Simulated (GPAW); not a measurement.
# pentane-1,5-diamine between two Au chains: converging a transmission, part 2 of 3

How do the numerical settings move the conductance of pentane-1,5-diamine between two Au chains?

GPAW 26.7.0; GPAW LCAO, PAW setups; Landauer transmission from Green's functions with principal layers (ASE), zero bias.

So far, transmission at the Fermi level (one spin): step 2 (the reference run) 5.3e-4; step 6 (broadening 0.05 eV) 3.1e-4; step 8 (density threshold: conv = 0.1) 5.4e-4; step 9 (varying the density threshold: conv = 0.01) 5.4e-4; step 11 (varying the density threshold: conv = 1e-06) 5.3e-4. Also open channels of the lead at the Fermi level (one spin): step 8 1; step 9 1.

### 13. Varying the k-points along the lead: lead_nz = 2

The lead's own mesh along the current sets its density and potential; where the lead is aligned to the junction's end layer, a rigid shift drops out.

This step: GPAW LCAO, PAW setups; Landauer transmission from Green's functions with principal layers (ASE), zero bias (GPAW 26.7.0).

Contents of run.py:

```python
import json
import numpy as np
from ase import Atoms
from ase.transport.calculators import TransportCalculator
from gpaw import GPAW, FermiDirac
from gpaw.lcao.tools import get_lcao_hamiltonian
from scipy.linalg import eigh

# The junction with lead layers at both ends, along the third cell vector
device = Atoms(
    ['Au', 'Au', 'Au', 'Au', 'Au', 'N', 'H', 'H', 'H', 'H', 'C', 'H', 'C', 'H', 'H', 'C', 'H', 'H', 'C', 'H', 'H', 'C', 'H', 'N', 'H', 'H', 'Au', 'Au', 'Au', 'Au', 'Au'],
    positions=[
        [5.66759, 5.10502, 1.30000],
        [5.66759, 5.10502, 3.90000],
        [5.66759, 5.10502, 6.50000],
        [5.66759, 5.10502, 9.10000],
        [5.66759, 5.10502, 11.70000],
        [5.33162, 4.76443, 13.65223],
        [4.97594, 3.80901, 13.65527],
        [4.52816, 5.36072, 13.84861],
        [7.18058, 4.27312, 14.49011],
        [6.68720, 5.95368, 14.70625],
        [6.32440, 4.92015, 14.70947],
        [5.36646, 3.53632, 16.06707],
        [5.73311, 4.57053, 16.07481],
        [4.87126, 5.21702, 16.28304],
        [7.63477, 4.08811, 16.98047],
        [6.77244, 4.73401, 17.18602],
        [7.13798, 5.76809, 17.19739],
        [5.81983, 3.34828, 18.54028],
        [6.18449, 4.38322, 18.55454],
        [5.31923, 5.02738, 18.75628],
        [8.08519, 3.90171, 19.47642],
        [7.22313, 4.55173, 19.66223],
        [7.58362, 5.58567, 19.68636],
        [6.63887, 4.22215, 20.95653],
        [6.33257, 3.25000, 20.95862],
        [7.35374, 4.29717, 21.67922],
        [5.66759, 5.10502, 22.47878],
        [5.66759, 5.10502, 25.07878],
        [5.66759, 5.10502, 27.67878],
        [5.66759, 5.10502, 30.27878],
        [5.66759, 5.10502, 32.87878]],
    cell=[[11.33519, 0.0, 0.0], [0.0, 10.21003, 0.0], [0.0, 0.0, 34.17878]],
    pbc=True)

# One principal layer of the lead: the first 3 atoms of the device
lead = Atoms(
    ['Au', 'Au', 'Au'],
    positions=[
        [5.66759, 5.10502, 1.30000],
        [5.66759, 5.10502, 3.90000],
        [5.66759, 5.10502, 6.50000]],
    cell=[[11.33519, 0.0, 0.0], [0.0, 10.21003, 0.0], [0.0, 0.0, 7.8]],
    pbc=True)

settings = dict(mode='lcao', basis='szp(dzp)', xc='PBE', h=0.18,
                occupations=FermiDirac(0.1), maxiter=250,
                mixer=dict(beta=0.1, nmaxold=8, weight=100.0),
                convergence=dict(density=0.0001))
energies = np.arange(-3, 3 + 1e-9, 0.075)
eta = 0.0001
n1, n2 = 1, 1
# k and -k transmit alike, so half of the mesh across the current serves
mesh = [(i, j) for i in range(n1) for j in range(n2) if (i, j) <= (-i % n1, -j % n2)]
weights = np.array([1 if (i, j) == (-i % n1, -j % n2) else 2 for i, j in mesh]) / (n1 * n2)

# [... helper functions left out ...]
fermi_lead = ground_state(lead, (1, 1, 2), 'lead.txt')
fermi_device = ground_state(device, (1, 1, 3), 'device.txt')
# [... loop over the mesh left out, but for ...]
        # Shift the lead onto the potential of the device's first layer
        shift = ((H[:, 0, 0] - H0[:, 0, 0]) / S0[0, 0]).real.mean()
# [...]
kT = 8.617333e-5 * 300
bias = [0.1, 0.2, 0.5, 1.0, 1.5, 2.0]
# [... integrals and printing left out ...]
```

Launch:

```sh
$ OMP_NUM_THREADS=1 OPENBLAS_NUM_THREADS=2 python run.py
```

Elapsed: 70 s, on 2 threads of Arm Neoverse V2, shared host; peak memory 1.9 GiB.

Numbers from this step:

```
conductance                                 : 5.22e-4 G₀
largest misfit of the first principal layer : 0.2947 eV
shift that aligns the lead                  : 0.5253 eV
transmission at the Fermi level (one spin)  : 5.20e-4
```

One spin. The transmission, zone mean by energy, zero at the Fermi level:

energy (eV), log10 transmission, zone mean and a bar from the least value:
```
    -3.00       -2.6 ###################
    -2.85       -5.2 
    -2.77       -1.6 ##########################
    -2.70       -2.3 #####################
    -2.62       -1.1 ##############################
    -2.55       -2.1 ######################
    -2.33       -2.5 ####################
    -2.17       -2.4 #####################
    -2.02       -2.7 ##################
    -1.88       -3.5 #############
    -1.73       -3.3 ##############
    -1.57       -3.3 ##############
    -1.35       -3.4 #############
    -1.20       -3.0 ################
    -1.05       -3.5 #############
    -0.90       -3.5 #############
    -0.75       -3.3 ##############
    -0.60       -3.2 ###############
    -0.38       -3.5 #############
    -0.23       -3.2 ##############
    -0.07       -3.3 ##############
     0.00       -3.3 ##############
     0.07       -3.3 ##############
     0.23       -3.4 ##############
     0.38       -3.4 #############
     0.60       -3.4 #############
     0.75       -3.4 #############
     0.90       -3.4 #############
     1.05       -3.4 #############
     1.20       -3.4 #############
     1.35       -3.4 #############
     1.57       -3.3 ##############
     1.73       -3.3 ##############
     1.88       -3.3 ##############
     2.02       -3.2 ###############
     2.17       -3.2 ###############
     2.33       -3.1 ###############
     2.55       -3.0 ################
     2.70       -2.9 #################
     2.85       -2.8 ##################
     3.00       -2.7 ###################
```

Not self-consistent under bias; the bias window is split evenly. The current through one cell, from the zero-bias transmission by bias:

```csv
bias (V),"current through one cell, from the zero-bias transmission (nA)"
0.100,4.05
0.200,8.11
0.500,20.1
1.000,36.7
1.500,54.6
2.000,69.1
```

The conductance, 5.2e-4 G₀, lies 2.7 % below that of the base run. The first layer now differs from the lead by 0.29 eV after a shift of 0.53 eV, a far poorer match of lead and junction than at the start, whatever the conductance shows.

### 14. K-points along the lead: lead_nz = 4

run.py, as its differences from that of step 13:

```diff
@@ -68,3 +68,3 @@
 # [... helper functions left out ...]
-fermi_lead = ground_state(lead, (1, 1, 2), 'lead.txt')
+fermi_lead = ground_state(lead, (1, 1, 4), 'lead.txt')
 fermi_device = ground_state(device, (1, 1, 3), 'device.txt')
```

Elapsed: 69 s, on 2 threads; peak memory 1.9 GiB.

This step gave:

| Quantity | Value |
| --- | --- |
| conductance | 5.35e-4 G₀ |
| largest misfit of the first principal layer | 0.08697 eV |
| shift that aligns the lead | -0.04843 eV |
| transmission at the Fermi level (one spin) | 5.28e-4 |

One spin. Transmission, zone mean against energy, zero at the Fermi level:

energy (eV), transmission, zone mean and a bar:
```
  -3.0000     0.0022 ####
  -2.7750     0.0129 ##########################
  -2.7000     0.0149 ##############################
  -2.4750     0.0068 #############
  -2.2500     0.0036 #######
  -2.1000     0.0043 ########
  -2.0250     0.0018 ###
  -1.7250     0.0004 
  -1.5000     0.0004 
  -1.2750     0.0005 
  -0.9750     0.0004 
  -0.7500     0.0006 #
  -0.5250     0.0004 
  -0.2250     0.0005 
   0.0000     0.0005 
   0.2250     0.0004 
   0.5250     0.0004 
   0.7500     0.0004 
   0.9750     0.0004 
   1.2750     0.0004 
   1.5000     0.0004 
   1.7250     0.0005 
   2.0250     0.0006 #
   2.2500     0.0008 #
   2.4750     0.0010 #
   2.7750     0.0015 ##
   3.0000     0.0023 ####
```

Not self-consistent under bias; the bias window is split evenly. Current through one cell, from the zero-bias transmission against bias:

```csv
bias (V),"current through one cell, from the zero-bias transmission (nA)"
0.100,4.15
0.200,8.28
0.500,19.8
1.000,36.7
1.500,52.8
2.000,69.2
```

The conductance, 5.3e-4 G₀, lies 0.3 % below that of the base run.

### 15. Varying the k-points along the lead: lead_nz = 8

run.py, as its differences from that of step 14:

```diff
@@ -68,3 +68,3 @@
 # [... helper functions left out ...]
-fermi_lead = ground_state(lead, (1, 1, 4), 'lead.txt')
+fermi_lead = ground_state(lead, (1, 1, 8), 'lead.txt')
 fermi_device = ground_state(device, (1, 1, 3), 'device.txt')
```

Wall time 69 s (2 threads); peak memory 1.9 GiB.

One spin. Table of transmission, zone mean by energy, zero at the Fermi level:

| energy (eV) | transmission, zone mean |
| --- | --- |
| -3.00 | 0.00217 |
| -2.85 | 0.00165 |
| -2.70 | 0.0149 |
| -2.55 | 0.0101 |
| -2.33 | 0.00344 |
| -2.17 | 0.00398 |
| -2.10 | 0.00428 |
| -2.02 | 0.00185 |
| -1.88 | 3.1e-4 |
| -1.73 | 3.9e-4 |
| -1.57 | 4.3e-4 |
| -1.35 | 4.7e-4 |
| -1.20 | 4.1e-4 |
| -1.05 | 4.4e-4 |
| -0.90 | 4.5e-4 |
| -0.75 | 5.9e-4 |
| -0.60 | 4.0e-4 |
| -0.38 | 4.8e-4 |
| -0.23 | 4.9e-4 |
| -0.07 | 6.1e-4 |
| 0.00 | 5.3e-4 |
| 0.07 | 4.9e-4 |
| 0.23 | 4.4e-4 |
| 0.38 | 4.1e-4 |
| 0.60 | 3.9e-4 |
| 0.75 | 3.8e-4 |
| 0.90 | 3.8e-4 |
| 1.05 | 3.9e-4 |
| 1.20 | 4.0e-4 |
| 1.35 | 4.2e-4 |
| 1.57 | 4.6e-4 |
| 1.73 | 5.0e-4 |
| 1.88 | 5.6e-4 |
| 2.02 | 6.3e-4 |
| 2.17 | 7.2e-4 |
| 2.33 | 8.4e-4 |
| 2.55 | 0.00111 |
| 2.70 | 0.00137 |
| 2.85 | 0.00173 |
| 3.00 | 0.00225 |

The conductance equals that of the base run to 0.2 %.

### 16. Varying the k-points along the lead: lead_nz = 30

run.py, as its differences from that of step 15:

```diff
@@ -68,3 +68,3 @@
 # [... helper functions left out ...]
-fermi_lead = ground_state(lead, (1, 1, 8), 'lead.txt')
+fermi_lead = ground_state(lead, (1, 1, 30), 'lead.txt')
 fermi_device = ground_state(device, (1, 1, 3), 'device.txt')
```

It took 71 s on 2 threads; peak memory 1.9 GiB.

The conductance equals that of the base run to 0.2 %.

### 17. Convergence in the k-points along the lead

This step: convergence of the conductance (GPAW 26.7.0).

Table of conductance by k-points along the lead:

| k-points along the lead | conductance (G₀) |
| --- | --- |
| 2.0 | 5.2e-4 |
| 4.0 | 5.3e-4 |
| 8.0 | 5.4e-4 |
| 15.0 | 5.4e-4 |
| 30.0 | 5.4e-4 |

### 18. Lead periods between scatterer and principal layer, 27 atoms: buffer = 0

Lead periods next to the scatterer let its potential die away before the semi-infinite lead is joined.

This step: GPAW LCAO, PAW setups; Landauer transmission from Green's functions with principal layers (ASE), zero bias (GPAW 26.7.0).

System of this step: pentane-1,5-diamine between two Au chains. The cell holds 27 atoms: 6 Au, 2 N, 14 H and 5 C. Its edges and angles: a = 11.335 Å, b = 10.210 Å, c = 23.779 Å, α = 90.0°, β = 90.0°, γ = 90.0°. Regions: left lead, 3 atoms (3 Au); channel, 21 atoms (2 N, 14 H and 5 C); right lead, 3 atoms (3 Au). Vacuum lies along a and b. The structure is stacked along c, and the current runs across the ab planes.

Contents of run.py:

```python
import json
import numpy as np
from ase import Atoms
from ase.transport.calculators import TransportCalculator
from gpaw import GPAW, FermiDirac
from gpaw.lcao.tools import get_lcao_hamiltonian
from scipy.linalg import eigh

# The junction with lead layers at both ends, along the third cell vector
device = Atoms(
    ['Au', 'Au', 'Au', 'N', 'H', 'H', 'H', 'H', 'C', 'H', 'C', 'H', 'H', 'C', 'H', 'H', 'C', 'H', 'H', 'C', 'H', 'N', 'H', 'H', 'Au', 'Au', 'Au'],
    positions=[
        [5.66759, 5.10502, 1.30000],
        [5.66759, 5.10502, 3.90000],
        [5.66759, 5.10502, 6.50000],
        [5.33162, 4.76443, 8.45223],
        [4.97594, 3.80901, 8.45527],
        [4.52816, 5.36072, 8.64861],
        [7.18058, 4.27312, 9.29011],
        [6.68720, 5.95368, 9.50625],
        [6.32440, 4.92015, 9.50947],
        [5.36646, 3.53632, 10.86707],
        [5.73311, 4.57053, 10.87481],
        [4.87126, 5.21702, 11.08304],
        [7.63477, 4.08811, 11.78047],
        [6.77244, 4.73401, 11.98602],
        [7.13798, 5.76809, 11.99739],
        [5.81983, 3.34828, 13.34028],
        [6.18449, 4.38322, 13.35454],
        [5.31923, 5.02738, 13.55628],
        [8.08519, 3.90171, 14.27642],
        [7.22313, 4.55173, 14.46223],
        [7.58362, 5.58567, 14.48636],
        [6.63887, 4.22215, 15.75653],
        [6.33257, 3.25000, 15.75862],
        [7.35374, 4.29717, 16.47922],
        [5.66759, 5.10502, 17.27878],
        [5.66759, 5.10502, 19.87878],
        [5.66759, 5.10502, 22.47878]],
    cell=[[11.33519, 0.0, 0.0], [0.0, 10.21003, 0.0], [0.0, 0.0, 23.77878]],
    pbc=True)

# One principal layer of the lead: the first 3 atoms of the device
lead = Atoms(
    ['Au', 'Au', 'Au'],
    positions=[
        [5.66759, 5.10502, 1.30000],
        [5.66759, 5.10502, 3.90000],
        [5.66759, 5.10502, 6.50000]],
    cell=[[11.33519, 0.0, 0.0], [0.0, 10.21003, 0.0], [0.0, 0.0, 7.8]],
    pbc=True)

settings = dict(mode='lcao', basis='szp(dzp)', xc='PBE', h=0.18,
                occupations=FermiDirac(0.1), maxiter=250,
                mixer=dict(beta=0.1, nmaxold=8, weight=100.0),
                convergence=dict(density=0.0001))
energies = np.arange(-3, 3 + 1e-9, 0.075)
eta = 0.0001
n1, n2 = 1, 1
# k and -k transmit alike, so half of the mesh across the current serves
mesh = [(i, j) for i in range(n1) for j in range(n2) if (i, j) <= (-i % n1, -j % n2)]
weights = np.array([1 if (i, j) == (-i % n1, -j % n2) else 2 for i, j in mesh]) / (n1 * n2)

# [... helper functions left out ...]
fermi_lead = ground_state(lead, (1, 1, 15), 'lead.txt')
fermi_device = ground_state(device, (1, 1, 3), 'device.txt')
# [... loop over the mesh left out, but for ...]
        # Shift the lead onto the potential of the device's first layer
        shift = ((H[:, 0, 0] - H0[:, 0, 0]) / S0[0, 0]).real.mean()
# [...]
kT = 8.617333e-5 * 300
bias = [0.1, 0.2, 0.5, 1.0, 1.5, 2.0]
# [... integrals and printing left out ...]
```

Run time: 36 s. Hardware: 2 threads; peak memory 1.4 GiB.

Numbers from this step:

```yaml
conductance: 4.84e-4 G₀
thermopower: 5.918 μV/K
largest_misfit_of_the_first_principal_layer: 2.049 eV
shift_that_aligns_the_lead: -0.3252 eV
basis_functions_of_the_junction: 173
transmission_at_the_fermi_level_one_spin: 4.82e-4
```

One spin. The transmission, zone mean by energy, zero at the Fermi level:

```csv
energy (eV),"transmission, zone mean"
-3.00,0.0448
-2.77,0.00643
-2.55,0.00351
-2.40,0.00463
-2.17,2.4e-4
-1.95,3.2e-4
-1.73,3.4e-4
-1.57,3.5e-4
-1.35,4.1e-4
-1.12,5.1e-4
-0.90,5.3e-4
-0.75,5.0e-4
-0.53,1.5e-5
-0.30,9.1e-4
-0.07,5.1e-4
0.00,4.8e-4
0.07,4.6e-4
0.30,4.2e-4
0.53,4.1e-4
0.75,4.2e-4
0.90,4.3e-4
1.12,4.5e-4
1.35,5.0e-4
1.57,5.6e-4
1.73,6.2e-4
1.95,7.6e-4
2.17,9.6e-4
2.40,0.00129
2.55,0.00162
2.77,0.00242
3.00,0.00396
```

Not self-consistent under bias; the bias window is split evenly. Current through one cell, from the zero-bias transmission against bias:

```
bias (V)  current through one cell, from the zero-bias transmission (nA)
   0.100                                                            3.76
   0.200                                                            7.56
   0.500                                                            19.8
   1.000                                                            36.7
   1.500                                                            51.3
   2.000                                                            69.7
```

The conductance, 4.8e-4 G₀, lies 10 % below that of the base run. Couplings past the next layer reach 2.5e-7 eV, small enough to drop; the matrix elements of the cell's first layer differ from the bulk lead's by up to 2.0 eV. That layer keeps its own values in the calculation, and only beyond it is the lead taken as perfect.

### 19. Varying the lead periods between scatterer and principal layer, 29 atoms: buffer = 1

System of this step: pentane-1,5-diamine between two Au chains. The cell holds 29 atoms: 8 Au, 2 N, 14 H and 5 C. Cell: a = 11.335 Å, b = 10.210 Å, c = 28.979 Å, α = 90.0°, β = 90.0°, γ = 90.0°. Regions: left lead, 4 atoms (4 Au); channel, 21 atoms (2 N, 14 H and 5 C); right lead, 4 atoms (4 Au). Vacuum lies along a and b. The structure is stacked along c, and the current runs across the ab planes.

Contents of run.py:

```python
import json
import numpy as np
from ase import Atoms
from ase.transport.calculators import TransportCalculator
from gpaw import GPAW, FermiDirac
from gpaw.lcao.tools import get_lcao_hamiltonian
from scipy.linalg import eigh

# The junction with lead layers at both ends, along the third cell vector
device = Atoms(
    ['Au', 'Au', 'Au', 'Au', 'N', 'H', 'H', 'H', 'H', 'C', 'H', 'C', 'H', 'H', 'C', 'H', 'H', 'C', 'H', 'H', 'C', 'H', 'N', 'H', 'H', 'Au', 'Au', 'Au', 'Au'],
    positions=[
        [5.66759, 5.10502, 1.30000],
        [5.66759, 5.10502, 3.90000],
        [5.66759, 5.10502, 6.50000],
        [5.66759, 5.10502, 9.10000],
        [5.33162, 4.76443, 11.05223],
        [4.97594, 3.80901, 11.05527],
        [4.52816, 5.36072, 11.24861],
        [7.18058, 4.27312, 11.89011],
        [6.68720, 5.95368, 12.10625],
        [6.32440, 4.92015, 12.10947],
        [5.36646, 3.53632, 13.46707],
        [5.73311, 4.57053, 13.47481],
        [4.87126, 5.21702, 13.68304],
        [7.63477, 4.08811, 14.38047],
        [6.77244, 4.73401, 14.58602],
        [7.13798, 5.76809, 14.59739],
        [5.81983, 3.34828, 15.94028],
        [6.18449, 4.38322, 15.95454],
        [5.31923, 5.02738, 16.15628],
        [8.08519, 3.90171, 16.87642],
        [7.22313, 4.55173, 17.06223],
        [7.58362, 5.58567, 17.08636],
        [6.63887, 4.22215, 18.35653],
        [6.33257, 3.25000, 18.35862],
        [7.35374, 4.29717, 19.07922],
        [5.66759, 5.10502, 19.87878],
        [5.66759, 5.10502, 22.47878],
        [5.66759, 5.10502, 25.07878],
        [5.66759, 5.10502, 27.67878]],
    cell=[[11.33519, 0.0, 0.0], [0.0, 10.21003, 0.0], [0.0, 0.0, 28.97878]],
    pbc=True)

# One principal layer of the lead: the first 3 atoms of the device
lead = Atoms(
    ['Au', 'Au', 'Au'],
    positions=[
        [5.66759, 5.10502, 1.30000],
        [5.66759, 5.10502, 3.90000],
        [5.66759, 5.10502, 6.50000]],
    cell=[[11.33519, 0.0, 0.0], [0.0, 10.21003, 0.0], [0.0, 0.0, 7.8]],
    pbc=True)

settings = dict(mode='lcao', basis='szp(dzp)', xc='PBE', h=0.18,
                occupations=FermiDirac(0.1), maxiter=250,
                mixer=dict(beta=0.1, nmaxold=8, weight=100.0),
                convergence=dict(density=0.0001))
energies = np.arange(-3, 3 + 1e-9, 0.075)
eta = 0.0001
n1, n2 = 1, 1
# k and -k transmit alike, so half of the mesh across the current serves
mesh = [(i, j) for i in range(n1) for j in range(n2) if (i, j) <= (-i % n1, -j % n2)]
weights = np.array([1 if (i, j) == (-i % n1, -j % n2) else 2 for i, j in mesh]) / (n1 * n2)

# [... helper functions left out ...]
fermi_lead = ground_state(lead, (1, 1, 15), 'lead.txt')
fermi_device = ground_state(device, (1, 1, 3), 'device.txt')
# [... loop over the mesh left out, but for ...]
        # Shift the lead onto the potential of the device's first layer
        shift = ((H[:, 0, 0] - H0[:, 0, 0]) / S0[0, 0]).real.mean()
# [...]
kT = 8.617333e-5 * 300
bias = [0.1, 0.2, 0.5, 1.0, 1.5, 2.0]
# [... integrals and printing left out ...]
```

It took 50 s on 2 threads; peak memory 1.6 GiB.

This step gave:

```
conductance                                 : 5.08e-4 G₀
largest misfit of the first principal layer : 0.3400 eV
shift that aligns the lead                  : -0.1180 eV
basis functions of the junction             : 191
transmission at the Fermi level (one spin)  : 5.02e-4
```

One spin. The transmission, zone mean by energy, zero at the Fermi level:

energy (eV), transmission, zone mean and a bar:
```
  -3.0000     0.0006 
  -2.7750     0.0201 ##############################
  -2.4750     0.0006 
  -2.2500     0.0038 #####
  -2.1750     0.0043 ######
  -2.0250     0.0005 
  -1.7250     0.0004 
  -1.5000     0.0005 
  -1.2750     0.0004 
  -0.9750     0.0004 
  -0.7500     0.0004 
  -0.5250     0.0005 
  -0.2250     0.0005 
   0.0000     0.0005 
   0.2250     0.0004 
   0.5250     0.0004 
   0.7500     0.0004 
   0.9750     0.0004 
   1.2750     0.0004 
   1.5000     0.0005 
   1.7250     0.0005 
   2.0250     0.0007 
   2.2500     0.0009 #
   2.4750     0.0011 #
   2.7750     0.0017 ##
   3.0000     0.0025 ###
```

Not self-consistent under bias; the bias window is split evenly. The current through one cell, from the zero-bias transmission by bias:

| bias (V) | current through one cell, from the zero-bias transmission (nA) |
| --- | --- |
| 0.100 | 3.95 |
| 0.200 | 8.00 |
| 0.500 | 19.6 |
| 1.000 | 37.2 |
| 1.500 | 53.2 |
| 2.000 | 67.9 |

The conductance, 5.1e-4 G₀, lies 5.3 % below that of the base run. Couplings past the next layer reach 2.5e-7 eV, small enough to drop; the matrix elements of the cell's first layer differ from the bulk lead's by up to 0.34 eV. That layer keeps its own values in the calculation, and only beyond it is the lead taken as perfect.

(Continued in part 3 of 3.)

[Logs are printed without paths, hosts, clocks, repeated set-up lines and the standing remarks that a program may print on its own settings, such as how far it seeks lower states.]

[Hosts, paths, dates, database ids (printed as entryN), source tags and the programs' standing remarks are cut or masked in the printed files.]
